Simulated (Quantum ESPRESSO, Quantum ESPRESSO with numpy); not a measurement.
# Band extrema and thermoelectric coefficients of GeF2 (invented, fluorite type), part 7 of 7

Aim: where do the bands of GeF2 (invented, fluorite type) have their extrema, how heavy are electrons and holes, and what Seebeck coefficient follows?

Quantum ESPRESSO 7.5; DFT LDA, scalar-relativistic, plane waves, GBRV ultrasoft pseudopotentials.

So far. Step 6 (Bands along a path): On this path the gap is indirect, 3.67 eV, with the valence top at L and the conduction bottom between Γ and X. The least direct gap is 4.07 eV. Step 9 (Effective masses): The refined gap is 3.662 eV, 6 meV under the value on the ground-state mesh, which misses an extremum.

**10. Transport from the interpolated bands**

Boltzmann transport with one relaxation time: doping only moves the chemical potential, and τ drops out of the Seebeck and Hall coefficients.

This step: DFT LDA, scalar-relativistic, plane waves, GBRV ultrasoft pseudopotentials (Quantum ESPRESSO with numpy post-processing).

This step gave:

* hole density-of-states mass at 300 K: 26.1 m_e, all valleys
* electron density-of-states mass at 300 K: 2.99 m_e, all valleys; rough where light
* gap used: 3.662 eV

Rigid bands, constant relaxation time; rows that the mesh does not resolve are left out; x, y and z agree. Transport, by row, the first 40 of 48 rows:

```
T (K)  doping (cm^-3, + holes)  mu - E_VBM (eV)  S x (uV/K)  sigma/tau x (1/(Ω m s))  kappa_e/tau x (W/(m K s))  S² sigma/tau x (W/(m K² s))  R_H, B along z (cm³/C)  Lorenz number (1e-8 V²/K²)  conductivity mass (m_e)  minority/majority carriers  mean S with tau ~ 1/DOS (uV/K)
  300                 -1.00e21            3.788       -69.3                  3.73e19                    2.42e14                      1.79e11                -0.00526                        2.16                    0.755                    7.70e-64                           -55.1
  300                 -3.00e20            3.705      -148.3                  1.14e19                    6.38e13                      2.51e11                 -0.0175                        1.86                    0.739                    6.50e-62                          -128.8
  300                 -1.00e20            3.662      -235.7                  3.84e18                    2.00e13                      2.13e11                 -0.0526                        1.74                    0.735                    1.00e-60                          -210.1
  300                 -3.00e19            3.626      -336.7                  1.15e18                    5.87e12                      1.31e11                  -0.176                        1.69                    0.733                    1.40e-59                          -307.5
  300                 -1.00e19            3.596      -430.6                  3.85e17                    1.94e12                      7.14e10                  -0.527                        1.68                    0.732                    1.30e-58                          -400.1
  300                 -3.00e18            3.565        -534                  1.16e17                    5.81e11                      3.29e10                   -1.76                        1.68                    0.732                    1.50e-57                          -503.1
  300                 -1.00e18            3.536      -628.6                  3.85e16                    1.94e11                      1.52e10                   -5.27                        1.68                    0.732                    1.30e-56                          -597.6
  300                 -1.00e17            3.477        -827                  3.85e15                    1.94e10                       2.63e9                   -52.7                        1.68                    0.732                    1.30e-54                          -795.9
  300                  1.00e17           0.2694        1088                  8.66e14                     3.02e9                       1.03e9                  -0.543                        1.16                     3.25                    1.30e-54                            1110
  300                  1.00e18           0.2098       889.7                  8.66e15                    3.02e10                       6.86e9                 -0.0543                        1.16                     3.25                    1.30e-56                           911.4
  300                  3.00e18           0.1814         795                  2.60e16                    9.05e10                      1.64e10                 -0.0182                        1.16                     3.25                    1.50e-57                           816.8
  300                  1.00e19           0.1503       691.3                  8.66e16                    3.02e11                      4.14e10                -0.00549                        1.16                     3.25                    1.30e-58                           713.1
  300                  3.00e19           0.1218       596.6                  2.60e17                    9.05e11                      9.25e10                -0.00187                        1.16                     3.25                    1.50e-59                           618.5
  300                  1.00e20           0.0905       492.8                  8.65e17                    3.02e12                      2.10e11                -6.07e-4                        1.16                     3.26                    1.30e-60                           515.1
  300                  3.00e20           0.0616         398                  2.59e18                    9.08e12                      4.11e11                -2.45e-4                        1.17                     3.26                    1.40e-61                           421.4
  300                  1.00e21           0.0286       293.9                  8.58e18                    3.05e13                      7.41e11                -1.17e-4                        1.19                     3.28                    1.20e-62                           320.7
  600                 -1.00e21            3.776      -122.8                  3.66e19                    4.24e14                      5.52e11                -0.00529                        1.93                    0.769                    1.40e-31                            -101
  600                 -3.00e20            3.672        -216                  1.12e19                    1.16e14                      5.23e11                 -0.0175                        1.73                    0.755                    3.40e-30                          -192.1
  600                 -1.00e20            3.604        -308                  3.75e18                    3.75e13                      3.56e11                 -0.0526                        1.67                    0.751                    3.90e-29                          -282.6
  600                 -3.00e19            3.537      -410.8                  1.13e18                    1.11e13                      1.90e11                  -0.175                        1.64                    0.749                    4.70e-28                          -384.8
  600                 -1.00e19            3.479      -505.2                  3.76e17                    3.70e12                      9.60e10                  -0.526                        1.64                    0.749                    4.30e-27                            -479
  600                 -3.00e18            3.417      -608.9                  1.13e17                    1.11e12                      4.18e10                   -1.75                        1.63                    0.749                    4.80e-26                          -582.5
  600                 -1.00e18             3.36      -703.5                  3.76e16                    3.69e11                      1.86e10                   -5.26                        1.63                    0.749                    4.30e-25                          -677.2
  600                 -1.00e17            3.241      -901.9                  3.76e15                    3.69e10                       3.06e9                   -52.6                        1.63                    0.749                    4.30e-23                          -875.6
  600                  1.00e17           0.5784        1122                  8.07e14                     4.92e9                       1.02e9                   -7.17                        1.02                     3.49                    4.30e-23                               -
  600                  1.00e18           0.4594         923                  8.07e15                    4.92e10                       6.88e9                  -0.717                        1.02                     3.49                    4.30e-25                           963.5
  600                  3.00e18           0.4026       828.4                  2.42e16                    1.48e11                      1.66e10                  -0.239                        1.02                     3.49                    4.80e-26                           868.8
  600                  1.00e19           0.3403       724.6                  8.07e16                    4.92e11                      4.24e10                 -0.0718                        1.02                     3.49                    4.30e-27                           765.1
  600                  3.00e19           0.2834       629.9                  2.42e17                    1.48e12                      9.61e10                  -0.024                        1.02                     3.49                    4.80e-28                           670.4
  600                  1.00e20           0.2209       526.1                  8.07e17                    4.93e12                      2.23e11                -0.00722                        1.02                     3.49                    4.30e-29                           566.6
  600                  3.00e20           0.1635       431.2                  2.42e18                    1.48e13                      4.50e11                -0.00244                        1.02                      3.5                    4.70e-30                           471.8
  600                  1.00e21           0.0988       326.5                  8.04e18                    5.01e13                      8.57e11                -7.67e-4                        1.04                     3.51                    4.10e-31                           367.5
  900                 -1.00e21            3.753      -160.9                  3.58e19                    5.85e14                      9.27e11                -0.00532                        1.82                    0.787                    9.80e-21                          -134.1
  900                 -3.00e20            3.624      -258.3                  1.09e19                    1.66e14                      7.29e11                 -0.0177                        1.69                    0.773                    1.70e-19                          -230.8
  900                 -1.00e20            3.528      -351.3                  3.66e18                    5.42e13                      4.52e11                 -0.0529                        1.65                    0.769                    1.80e-18                          -323.4
  900                 -3.00e19            3.431      -454.5                  1.10e18                    1.62e13                      2.27e11                  -0.176                        1.63                    0.768                    2.10e-17                          -426.4
  900                 -1.00e19            3.345        -549                  3.67e17                    5.37e12                      1.11e11                  -0.529                        1.63                    0.768                    1.90e-16                          -520.8
  900                 -3.00e18            3.251      -652.7                  1.10e17                    1.61e12                      4.69e10                   -1.76                        1.62                    0.768                    2.10e-15                          -624.5
  900                 -1.00e18            3.166      -747.4                  3.67e16                    5.37e11                      2.05e10                   -5.29                        1.62                    0.768                    1.90e-14                          -719.2
  900                 -1.00e17            2.987      -945.8                  3.67e15                    5.37e10                       3.28e9                   -52.9                        1.62                    0.767                    1.90e-12                          -917.6
```

Mean of the diagonal. The Seebeck coefficient by p-type doping:

```
p-type doping (cm^-3)  300 K (μV/K)  600 K (μV/K)  900 K (μV/K)
               1.0e17          1088          1122          1137
               1.0e18           890           923           938
               3.0e18           795           828           844
               1.0e19           691           725           740
               3.0e19           597           630           645
               1.0e20           493           526           541
               3.0e20           398           431           446
               1.0e21           294           326           342
```

The density of states has structure finer than the step of the table below, so its rows give means over 0.2 eV, whole bins alone (the curve runs from -1.5 to 5.14 eV). Peaks (eV: height): -0.02: 6.73, 4.70: 2.95.

Density of states against energy, zero at the valence-band maximum; means over each step:

| energy (eV) | density of states (states/eV/cell) |
| --- | --- |
| -1.4 | 0.228 |
| -1.2 | 0.302 |
| -1.0 | 0.401 |
| -0.8 | 0.555 |
| -0.6 | 0.814 |
| -0.4 | 1.49 |
| -0.2 | 2.66 |
| 0.0 | 2.96 |
| 0.2 | 0 |
| 0.4 | 0 |
| 0.6 | 0 |
| 0.8 | 0 |
| 1.0 | 0 |
| 1.2 | 0 |
| 1.4 | 0 |
| 1.6 | 0 |
| 1.8 | 0 |
| 2.0 | 0 |
| 2.2 | 0 |
| 2.4 | 0 |
| 2.6 | 0 |
| 2.8 | 0 |
| 3.0 | 0 |
| 3.2 | 0 |
| 3.4 | 0 |
| 3.6 | 0.0385 |
| 3.8 | 0.394 |
| 4.0 | 0.567 |
| 4.2 | 0.747 |
| 4.4 | 1.00 |
| 4.6 | 1.71 |
| 4.8 | 2.36 |
| 5.0 | 1.59 |

Settings: bands on 18×18×18 points, 1247 star functions (5 a point), sums on 108×108×108; no shift of the gap.

The thermal density-of-states mass of electrons, 3.0 mₑ, agrees with 2.8 mₑ from the curvature and the valley count.

**11. Outcome**

```yaml
gap: 3.662 eV, indirect
valence_band_maximum: L
conduction_band_minimum: Γ–X at 0.80
electron_masses_m: 0.516, 0.516, 2.28
electron_valleys: 6
hole_masses_m: 0.833, 17.7, 17.7
hole_valleys: 4
seebeck_coefficient_at_300_k_n_type_1e19_cm_minus3_x_y_z: -431, -431, -431 µV/K
seebeck_coefficient_at_300_k_p_type_1e19_cm_minus3_x_y_z: 691, 691, 691 µV/K
```

In words: GeF2 (invented, fluorite type) has an indirect gap of 3.66 eV at this level, from L to Γ–X at 0.80, with conductivity masses of 0.69 mₑ (from the curvature) for electrons and 2.3 mₑ for holes. The conduction valley is strongly anisotropic: its heaviest mass is 4.4 times its lightest. At 1e20 cm⁻³ and 300 K the power factor over τ is about equal for electrons and holes. Between 1e17 and 1e18 cm⁻³ the Seebeck coefficient of holes falls by 198 µV/K, the (k/e) ln 10 = 198 µV/K a decade of a non-degenerate gas. At 300 K and 1e18 cm⁻³ the holes give a Lorenz number of 1.16e-8 V²/K², against 1.86e-8 for one parabolic band: bands that are flat along one direction or narrow against kT pull it down (1.49e-8 in two dimensions). Holes in wide-gap halides tend to trap themselves and hop, and such crystals are hard to dope, so the p-type rows are formal. Semilocal functionals usually give gaps that are too small, and light masses that are too light along with them. Spin–orbit coupling is left out, which can shift and split bands of the heavier elements. The structure was built on a prototype and is not known to exist; its stability against other structures was not tested. A zone-centre mode is imaginary: this structure is unstable and would distort.

Wall times in the study that this comes from, which may hold more runs than are used here (Quantum ESPRESSO's pw.x, LDA, GeF2, 3 atoms, cutoff 45 Ry), all on 4 MPI ranks of Arm Neoverse V1, shared host:

| run | k-mesh | dense mesh | runs | wall time |
| --- | --- | --- | --- | --- |
| SCF | 6×6×6 | – | 1 | 2.2 s |
| cell relaxation | 8×8×8 | – | 1 | 16 s |
| SCF | 8×8×8 | – | 1 | 4.3 s |
| states at fixed density | 18×18×18 | 18×18×18 | 1 | 9.4 s |
| bands at fixed density | – | – | 4 | 2.5 to 7.7 s each |

Each time is that of one step. Some steps read the files of earlier runs, which need not all be listed here.

[Launcher and loader lines and one remark on files are left out of these logs.]

[Logs are printed without paths, hosts, clocks, repeated set-up lines and the standing remarks that a program may print on its own settings, such as how far it seeks lower states.]

[Hosts, paths, dates, database ids (printed as entryN), source tags and the programs' standing remarks are cut or masked in the printed files.]
